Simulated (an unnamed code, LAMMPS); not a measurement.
# Molecular dynamics of glassy 55SiO2-18B2O3-14Na2O-14CaO (mol %) (71 atoms), part 2 of 3

Aim: follow glassy 55SiO2-18B2O3-14Na2O-14CaO (mol %) (71 atoms) for a short time with forces from DFT, then look at structure and electrons in the last frame.

unnamed code; Kohn-Sham DFT, r2SCAN, PAW (set soft_2), plane waves.

The cell: 12 Si, 8 B, 6 Na, 3 Ca and 42 O. The quench rate of 10 K/ps is many orders above laboratory rates. The starting topology of bonds comes from the classical model. Only the Γ point is sampled, in a cell whose shortest periodic width is 10 Å.

So far. Step 3 (Single point at the start): The r.m.s. force component of 0.98 eV/Å and the pressure of -4.5 GPa set the starting point.

**4. Dynamics at 600 K**

A Nosé–Hoover thermostat steers the temperature while disturbing the dynamics little. The time step is 1.0 fs.

The input, input.yaml:

```yaml
crystal:
  lattice:
    - [9.52359, 0.0, 0.0]
    - [0.0, 9.52359, 0.0]
    - [0.0, 0.0, 9.52359]
  atoms:
    [... the 71 atom lines of step 3 ...]
kpoints:
  mp_grid: { grid: [1, 1, 1] }
hamiltonian:
  xc: r2scan
scf:
  occupations: { method: fixed }
output:
  forces: true
  stress: true
md:
  timestep: 1.0
  n_steps: 180
  ensemble: nvt_nose_hoover
  temperature: 600
  initial_velocities: maxwell_boltzmann
  seed: 7142
```

On the command line:

```bash
dft run input.yaml --threads 4 --pin off --max-ram 8192MiB --backend cpu --events-out ev --progress --plain --runs-dir out
```

Numbers of over 12 decimals in the logs are rounded to 6 here.

The program printed:

```text
Warning: md: disabling space-group detection — thermal motion breaks the input geometry's symmetry, so no spatial operation reduces the k-mesh or symmetrises the density; time reversal is kept, so that k and −k are solved as one point where they differ and the mesh holds both, and exact exchange and, on two spinor components, a DFT+U term hold to it where the run has them: [...]
Warning: output.stress: scf.convergence.dr2_threshold = 7.1e-8 eV (the default of an md: trajectory) is looser than the 7.1e-9 eV advised for a printed stress (1e-10 eV for each atom of the cell: 71). What an SCF threshold leaves in a stress goes as its square root, and in the free energy as the threshold itself, and one threshold admits the most on a small cell: [...]
[...]
Crystal: 71 atoms, lattice volume = 863.778 Å³
Basis set: ecut = 500 eV, 21975 PW (Γ), exchange–correlation on 288×288×288 points (64 copies of the dense FFT grid, shifted against one another)
Bands: 275, of which v1, the nominal top of the filled ones, is band 204 counted from 1 (203 counted from 0)
Symmetry: 1 space group operations
k-points: 1
[...]
SCF iter   1: F=—  HF=-47276.217984 eV  |F-HF|=—  |Δ(HF+E_count)|=         —  Δρ=9.23e-3  dr2=7.67e-1  dr2_τ=5.66e0  ethr=1.77e-3  ⟨swp⟩=6.0  Hψ=918  notcnv=0  defer=67
[...]
SCF iter  10: F=-47278.219764 eV  HF=-47278.219764 eV  |F-HF|=8.32e-9  |Δ(HF+E_count)|=   8.61e-8  Δρ=1.93e-6  dr2=3.27e-8  dr2_τ=3.97e-9  ethr=1.74e-11  ⟨swp⟩=4.0  Hψ=806  notcnv=0
SCF 1 converged in 10 iterations: F = -47278.219764 eV  dr2 = 3.27e-8
[...]
md step     0: t =     0.00 fs  T =   600.0 K  F+E_penalty+E_count = -47278.21976392 eV  E_kin = 5.428920 eV  conserved = -47272.79084397 eV  P_inst = -3.8401 GPa  (10 SCF iters)
[... from here on, the SCF cycles and remarks between the steps are left out ...]
md step     1: t =     1.00 fs  T =   602.8 K  F+E_penalty+E_count = -47278.24537586 eV  E_kin = 5.454533 eV  conserved = -47272.79084206 eV  P_inst = -3.7863 GPa  (9 SCF iters)
md step     2: t =     2.00 fs  T =   601.6 K  F+E_penalty+E_count = -47278.23387540 eV  E_kin = 5.443463 eV  conserved = -47272.79040649 eV  P_inst = -3.7035 GPa  (9 SCF iters)
md step     3: t =     3.00 fs  T =   597.1 K  F+E_penalty+E_count = -47278.19224933 eV  E_kin = 5.402596 eV  conserved = -47272.78964125 eV  P_inst = -3.5989 GPa  (9 SCF iters)
md step     4: t =     4.00 fs  T =   590.6 K  F+E_penalty+E_count = -47278.13278541 eV  E_kin = 5.344076 eV  conserved = -47272.78869520 eV  P_inst = -3.4827 GPa  (9 SCF iters)
md step     5: t =     5.00 fs  T =   583.9 K  F+E_penalty+E_count = -47278.07072328 eV  E_kin = 5.282998 eV  conserved = -47272.78772637 eV  P_inst = -3.3673 GPa  (4 SCF iters)
md step     6: t =     6.00 fs  T =   578.6 K  F+E_penalty+E_count = -47278.02168795 eV  E_kin = 5.234852 eV  conserved = -47272.78688102 eV  P_inst = -3.2651 GPa  (4 SCF iters)
md step     7: t =     7.00 fs  T =   576.2 K  F+E_penalty+E_count = -47277.99930989 eV  E_kin = 5.213151 eV  conserved = -47272.78628334 eV  P_inst = -3.1876 GPa  (4 SCF iters)
md step     8: t =     8.00 fs  T =   577.7 K  F+E_penalty+E_count = -47278.01320668 eV  E_kin = 5.227415 eV  conserved = -47272.78603626 eV  P_inst = -3.1437 GPa  (3 SCF iters)
md step     9: t =     9.00 fs  T =   583.7 K  F+E_penalty+E_count = -47278.06727278 eV  E_kin = 5.281451 eV  conserved = -47272.78622585 eV  P_inst = -3.1384 GPa  (3 SCF iters)
md step    10: t =    10.00 fs  T =   593.7 K  F+E_penalty+E_count = -47278.15827615 eV  E_kin = 5.371970 eV  conserved = -47272.78689939 eV  P_inst = -3.1719 GPa  (8 SCF iters)
md step    11: t =    11.00 fs  T =   606.5 K  F+E_penalty+E_count = -47278.27522546 eV  E_kin = 5.488014 eV  conserved = -47272.78800925 eV  P_inst = -3.2400 GPa  (4 SCF iters)
md step    12: t =    12.00 fs  T =   620.2 K  F+E_penalty+E_count = -47278.40029600 eV  E_kin = 5.611925 eV  conserved = -47272.78936613 eV  P_inst = -3.3344 GPa  (4 SCF iters)
md step    13: t =    13.00 fs  T =   632.4 K  F+E_penalty+E_count = -47278.51188471 eV  E_kin = 5.722383 eV  conserved = -47272.79065980 eV  P_inst = -3.4447 GPa  (4 SCF iters)
md step    14: t =    14.00 fs  T =   640.9 K  F+E_penalty+E_count = -47278.58949201 eV  E_kin = 5.799211 eV  conserved = -47272.79154351 eV  P_inst = -3.5599 GPa  (4 SCF iters)
md step    15: t =    15.00 fs  T =   644.2 K  F+E_penalty+E_count = -47278.61910607 eV  E_kin = 5.828638 eV  conserved = -47272.79175807 eV  P_inst = -3.6712 GPa  (4 SCF iters)
md step    16: t =    16.00 fs  T =   641.8 K  F+E_penalty+E_count = -47278.59717253 eV  E_kin = 5.807151 eV  conserved = -47272.79125565 eV  P_inst = -3.7728 GPa  (3 SCF iters)
md step    17: t =    17.00 fs  T =   634.6 K  F+E_penalty+E_count = -47278.53126586 eV  E_kin = 5.742101 eV  conserved = -47272.79026273 eV  P_inst = -3.8628 GPa  (3 SCF iters)
md step    18: t =    18.00 fs  T =   624.3 K  F+E_penalty+E_count = -47278.43664538 eV  E_kin = 5.648357 eV  conserved = -47272.78918747 eV  P_inst = -3.9413 GPa  (3 SCF iters)
md step    19: t =    19.00 fs  T =   612.6 K  F+E_penalty+E_count = -47278.33020040 eV  E_kin = 5.542493 eV  conserved = -47272.78836621 eV  P_inst = -4.0097 GPa  (4 SCF iters)
md step    20: t =    20.00 fs  T =   601.0 K  F+E_penalty+E_count = -47278.22544005 eV  E_kin = 5.438002 eV  conserved = -47272.78783643 eV  P_inst = -4.0678 GPa  (8 SCF iters)
md step    21: t =    21.00 fs  T =   590.7 K  F+E_penalty+E_count = -47278.13170852 eV  E_kin = 5.344474 eV  conserved = -47272.78737523 eV  P_inst = -4.1142 GPa  (4 SCF iters)
md step    22: t =    22.00 fs  T =   582.5 K  F+E_penalty+E_count = -47278.05706062 eV  E_kin = 5.270172 eV  conserved = -47272.78679167 eV  P_inst = -4.1466 GPa  (4 SCF iters)
md step    23: t =    23.00 fs  T =   577.4 K  F+E_penalty+E_count = -47278.01080121 eV  E_kin = 5.224337 eV  conserved = -47272.78616159 eV  P_inst = -4.1623 GPa  (4 SCF iters)
[...]
md step   173: t =   173.00 fs  T =   546.4 K  F+E_penalty+E_count = -47279.22071193 eV  E_kin = 4.944084 eV  conserved = -47272.78596266 eV  P_inst = 0.5058 GPa  (4 SCF iters)
md step   174: t =   174.00 fs  T =   558.9 K  F+E_penalty+E_count = -47279.34203208 eV  E_kin = 5.057124 eV  conserved = -47272.78738172 eV  P_inst = 0.4820 GPa  (4 SCF iters)
md step   175: t =   175.00 fs  T =   578.1 K  F+E_penalty+E_count = -47279.52515780 eV  E_kin = 5.231149 eV  conserved = -47272.78960822 eV  P_inst = 0.4294 GPa  (4 SCF iters)
md step   176: t =   176.00 fs  T =   600.3 K  F+E_penalty+E_count = -47279.73535681 eV  E_kin = 5.431870 eV  conserved = -47272.79211620 eV  P_inst = 0.3617 GPa  (3 SCF iters)
md step   177: t =   177.00 fs  T =   621.2 K  F+E_penalty+E_count = -47279.93346263 eV  E_kin = 5.620654 eV  conserved = -47272.79433236 eV  P_inst = 0.2944 GPa  (3 SCF iters)
md step   178: t =   178.00 fs  T =   637.0 K  F+E_penalty+E_count = -47280.08485367 eV  E_kin = 5.763357 eV  conserved = -47272.79578483 eV  P_inst = 0.2411 GPa  (3 SCF iters)
md step   179: t =   179.00 fs  T =   645.2 K  F+E_penalty+E_count = -47280.16681220 eV  E_kin = 5.837567 eV  conserved = -47272.79621409 eV  P_inst = 0.2116 GPa  (4 SCF iters)
md step   180: t =   180.00 fs  T =   645.1 K  F+E_penalty+E_count = -47280.17262493 eV  E_kin = 5.836659 eV  conserved = -47272.79560959 eV  P_inst = 0.2104 GPa  (9 SCF iters)
[...]
SCF iter   2: F=-47280.172625 eV  HF=-47280.172625 eV  |F-HF|=4.37e-9  |Δ(HF+E_count)|=   4.13e-9  Δρ=3.75e-7  dr2=2.55e-9  dr2_τ=1.22e-10  ethr=1.74e-12  ⟨swp⟩=3.0  Hψ=613  notcnv=0
SCF 182 converged in 2 iterations: F = -47280.172625 eV  dr2 = 2.55e-9
SCF converged after 2 iterations
Free energy (F): -47280.172625 eV
[...]
Internal energy: -47280.172625 eV  (E = F + TS)
E sigma→0 (E₀):  -47280.172625 eV
Fermi energy:    4.069918 eV
[...]
--- Forces (eV/Å), atoms counted from 1 ---
  atom   1  Si     2.25290436     0.53172071    -1.73112507
  atom   2  Si    -0.71319796     0.19622417    -1.05413421
  atom   3  Si    -0.78981913     0.04430195    -2.34051640
  atom   4  Si     0.08667334    -1.59016558     0.00715792
  atom   5  Si    -1.03433833    -1.10227911     0.95912612
  atom   6  Si     0.79763535    -0.85235825    -0.36678275
  atom   7  Si     0.37648381     0.04098924    -0.98019793
  atom   8  Si     0.69492087    -0.94117729     1.32494817
  atom   9  Si    -1.52635974    -0.49803189     1.32689775
  atom  10  Si     1.73969069    -1.60133155    -1.63821461
  atom  11  Si    -3.15085380    -0.19371967    -0.56441780
  atom  12  Si    -0.50376553     0.26375836    -0.60345125
  atom  13  B      2.72607228    -0.86239596    -0.48239229
  atom  14  B      0.44245379     0.07179811     0.81755692
[...]
atom  70  O      2.21013972    -0.83297871    -0.33118876
  atom  71  O      0.42332288    -0.06107046     0.76573832
  max |Σ_I F_I| component: 2.06e-4 eV/Å
--- Stress (GPa, compression-positive) ---
        2.653796      -1.994652      -0.526729
       -1.994652       0.415034      -0.860522
       -0.526726      -0.860527      -4.633627
  P = ⅓ Tr σ = -0.5216 GPa (-5.216 kbar)
--- MD trajectory: 180 steps, t = 0.0 → 180.0 fs ---
  final state: T = 645.1 K   F+E_penalty+E_count = -47280.17262493 eV   E_kin = 5.836659 eV
  conserved energy: peak-to-peak 1.071e-2 eV (1.509e-4 eV/atom) over 180.0 fs
```

Run time: 43 min. Hardware: 4 threads of Arm Neoverse V1, shared host; peak memory 2.4 GiB.

The program notes that the SCF threshold is loose for the stress and it switched symmetry off.

The trajectory, sampled:

| time (fs) | T (K) | potential (meV/atom) | conserved (meV/atom) |
| --- | --- | --- | --- |
| 0.0 | 600 | 0.0 | 0.00 |
| 12.0 | 620 | -2.5 | 0.02 |
| 24.0 | 576 | 3.1 | 0.07 |
| 36.0 | 735 | -17.3 | 0.01 |
| 48.0 | 681 | -10.9 | 0.03 |
| 60.0 | 671 | -10.6 | 0.02 |
| 72.0 | 631 | -6.8 | 0.03 |
| 84.0 | 731 | -21.4 | -0.02 |
| 96.0 | 721 | -22.4 | -0.02 |
| 108.0 | 629 | -13.4 | 0.02 |
| 120.0 | 541 | -4.9 | 0.02 |
| 132.0 | 602 | -14.9 | -0.02 |
| 144.0 | 620 | -19.6 | -0.02 |
| 156.0 | 525 | -9.4 | 0.04 |
| 168.0 | 601 | -20.7 | -0.04 |
| 180.0 | 645 | -27.5 | -0.07 |

Mean square displacement from the first frame to the last: Si 0.18 Å², B 0.20 Å², Na 0.47 Å², Ca 0.84 Å², O 0.40 Å².

Mean square displacement against time lag:

| time lag (fs) | B (Å²) | Ca (Å²) | Na (Å²) | O (Å²) | Si (Å²) |
| --- | --- | --- | --- | --- | --- |
| 1.0 | 1.2e-4 | 8.0e-5 | 9.0e-5 | 9.1e-5 | 5.1e-5 |
| 8.0 | 0.00660 | 0.00514 | 0.00574 | 0.00545 | 0.00303 |
| 12.0 | 0.0122 | 0.0116 | 0.0128 | 0.0114 | 0.00626 |
| 19.0 | 0.0195 | 0.0288 | 0.0314 | 0.0243 | 0.0127 |
| 26.0 | 0.0237 | 0.0531 | 0.0570 | 0.0385 | 0.0187 |
| 34.0 | 0.0292 | 0.0883 | 0.0932 | 0.0558 | 0.0249 |
| 38.0 | 0.0326 | 0.109 | 0.113 | 0.0647 | 0.0281 |
| 45.0 | 0.0394 | 0.147 | 0.151 | 0.0799 | 0.0340 |
| 52.0 | 0.0488 | 0.189 | 0.191 | 0.0941 | 0.0400 |
| 56.0 | 0.0551 | 0.214 | 0.214 | 0.102 | 0.0434 |
| 64.0 | 0.0671 | 0.265 | 0.260 | 0.118 | 0.0506 |
| 71.0 | 0.0754 | 0.312 | 0.300 | 0.134 | 0.0574 |
| 78.0 | 0.0828 | 0.360 | 0.339 | 0.151 | 0.0641 |
| 82.0 | 0.0870 | 0.388 | 0.361 | 0.161 | 0.0679 |
| 90.0 | 0.0962 | 0.448 | 0.400 | 0.181 | 0.0753 |

Over the second half of 180 fs the temperature averages 604 K with swings of 53 K r.m.s. The conserved energy stays within 0.15 meV/atom, peak to peak. From first frame to last Ca has the largest mean square displacement, 0.84 Å² at the end; the farthest move is 1.29 Å. The count of bonds goes from 129 in the first frame to 129 in the last, by one set of cutoffs: 13 pairs passed out of them and 13 came within. The run spans 0.18 ps, too short for its means to be equilibrium values.

**5. Local order late in the run**

The g(r) is a mean over the second half; what follows it is taken at the last frame.

Bonds before and after, by the cutoffs listed below:

| pair | bonds before | bonds after | mean before (Å) | mean after (Å) | spread before (Å) | spread after (Å) |
| --- | --- | --- | --- | --- | --- | --- |
| O-Si | 48 | 48 | 1.636 | 1.628 | 0.026 | 0.045 |
| O-B | 28 | 28 | 1.436 | 1.453 | 0.049 | 0.088 |
| O-Na | 37 | 34 | 2.676 | 2.578 | 0.166 | 0.234 |
| O-Ca | 16 | 19 | 2.427 | 2.382 | 0.103 | 0.172 |

Density 2.60 g/cm³, 12.17 Å³ an atom.

Mean of 14 frames. Pair distribution functions g(r), in bins of 0.2 Å:

| r (Å) | total | O-O | O-Si | O-B | O-Na | O-Ca | Si-Si |
| --- | --- | --- | --- | --- | --- | --- | --- |
| 1.20 | 0.03 | 0.00 | 0.00 | 0.22 | 0.00 | 0.00 | 0.00 |
| 1.40 | 1.46 | 0.00 | 0.00 | 10.95 | 0.00 | 0.00 | 0.00 |
| 1.60 | 2.63 | 0.00 | 11.41 | 2.61 | 0.00 | 0.00 | 0.00 |
| 1.80 | 0.20 | 0.00 | 0.90 | 0.15 | 0.00 | 0.00 | 0.00 |
| 2.00 | 0.04 | 0.00 | 0.00 | 0.00 | 0.28 | 0.32 | 0.00 |
| 2.20 | 0.39 | 0.22 | 0.00 | 0.00 | 1.60 | 3.02 | 0.00 |
| 2.40 | 1.08 | 2.21 | 0.00 | 0.00 | 1.66 | 2.59 | 0.00 |
| 2.60 | 1.34 | 2.74 | 0.03 | 0.01 | 1.82 | 2.21 | 0.00 |
| 2.80 | 1.05 | 1.65 | 0.10 | 0.12 | 1.29 | 0.47 | 0.12 |
| 3.00 | 0.91 | 0.75 | 0.39 | 0.59 | 0.86 | 0.66 | 3.00 |
| 3.20 | 0.95 | 0.81 | 0.69 | 0.90 | 0.94 | 0.86 | 2.21 |
| 3.40 | 1.04 | 0.80 | 1.40 | 1.42 | 0.76 | 0.44 | 0.21 |
| 3.60 | 0.87 | 0.62 | 1.40 | 1.20 | 0.71 | 0.45 | 0.39 |
| 3.80 | 1.10 | 0.62 | 1.69 | 1.85 | 0.99 | 1.14 | 0.57 |
| 4.00 | 1.19 | 0.74 | 1.67 | 1.66 | 1.08 | 1.46 | 2.08 |
| 4.20 | 1.04 | 0.76 | 1.40 | 1.08 | 1.21 | 1.17 | 1.12 |
| 4.40 | 0.89 | 0.95 | 0.89 | 0.80 | 1.00 | 1.18 | 0.68 |
| 4.60 | 1.05 | 1.42 | 0.71 | 0.58 | 1.05 | 0.91 | 1.39 |

Bonds by pair of elements; cutoffs follow the first minimum of g(r), held within bounds set by covalent radii, and pairs that aren't listed don't count as bonded:

| pair A-B | cutoff (Å) | bonds | mean length (Å) | spread (Å) | shortest (Å) | B about A | A about B |
| --- | --- | --- | --- | --- | --- | --- | --- |
| O-Si | 2.12 | 48 | 1.63 | 0.045 | 1.54 | 1.14 | 4 |
| O-B | 1.83 | 28 | 1.45 | 0.088 | 1.32 | 0.667 | 3.5 |
| O-Na | 3.02 | 34 | 2.58 | 0.234 | 2 | 0.81 | 5.67 |
| O-Ca | 2.83 | 19 | 2.38 | 0.172 | 2.08 | 0.452 | 6.33 |

How many atoms have how many bonded neighbours:

| element | mean | 2 | 3 | 4 | 5 | 6 | 7 |
| --- | --- | --- | --- | --- | --- | --- | --- |
| B | 3.5 | 0 | 4 | 4 | 0 | 0 | 0 |
| Ca | 6.33 | 0 | 0 | 0 | 0 | 2 | 1 |
| Na | 5.67 | 0 | 0 | 1 | 1 | 3 | 1 |
| O | 3.07 | 9 | 22 | 10 | 1 | 0 | 0 |
| Si | 4 | 0 | 0 | 12 | 0 | 0 | 0 |

Bond angles (no mean is given where the spread exceeds 20°):

| angle | count | mean (°) | spread (°) |
| --- | --- | --- | --- |
| O-Na-O | 82 | - | - |
| O-Si-O | 72 | 109 | 6.6 |
| O-Ca-O | 51 | - | - |
| O-B-O | 36 | 113 | 7.7 |
| Na-O-Si | 35 | 102 | 14.9 |

Oxygen atoms by the number of network formers (Si, P, Ge, B, Al, As, Ga) bound to them:

| network formers bound to O | O atoms | per cent |
| --- | --- | --- |
| 0 | 0 | 0 |
| 1 | 8 | 19 |
| 2 | 34 | 81 |

Network units: each former by its oxygen neighbours and how many of them bridge to another former:

| former | O neighbours | bridging O | atoms |
| --- | --- | --- | --- |
| Si | 4 | 3 | 5 |
| Si | 4 | 4 | 7 |
| B | 3 | 2 | 2 |
| B | 3 | 3 | 2 |
| B | 4 | 3 | 1 |
| B | 4 | 4 | 3 |

Bond length by coordination (bonds to H left out):

| element | coordination | atoms | mean bond length (Å) |
| --- | --- | --- | --- |
| B | 3 | 4 | 1.39 |
| B | 4 | 4 | 1.50 |
| Ca | 6 | 2 | 2.36 |
| Ca | 7 | 1 | 2.43 |
| Na | 4 | 1 | 2.51 |
| Na | 5 | 1 | 2.60 |
| Na | 6 | 3 | 2.55 |
| Na | 7 | 1 | 2.67 |
| O | 2 | 9 | 1.56 |
| O | 3 | 22 | 1.92 |
| O | 4 | 10 | 2.12 |
| O | 5 | 1 | 2.40 |

Rings of the network by King's shortest-path rule, up to 12 atoms, one path for each pair of neighbours; H, halogens, alkali and alkaline-earth atoms are left out, and the last column divides by all other atoms, bonded or not:

| ring size (atoms) | rings | per network atom |
| --- | --- | --- |
| 8 | 3 | 0.048 |
| 10 | 3 | 0.048 |
| 12 | 4 | 0.065 |

By these cutoffs 50 % of B atoms have 3 and as many 4, 67 % of Ca atoms have 6, 50 % of Na atoms have 6 and 52 % of O atoms have 3 bonded neighbours. 81 % of the oxygens bridge two formers (Si and B) and 19 % are non-bridging. The commonest Si unit has 4 oxygens, 4 of them shared with other formers (7 of 12 atoms). Rings of 12 atoms are the most common (40 % of those counted); sizes run from 8 to 12, where the search stops.

(Continued in part 3 of 3.)

[Logs are printed without paths, hosts, clocks, repeated set-up lines and the standing remarks that a program may print on its own settings, such as how far it seeks lower states.]

[Hosts, paths, dates, database ids (printed as entryN), source tags and the programs' standing remarks are cut or masked in the printed files.]
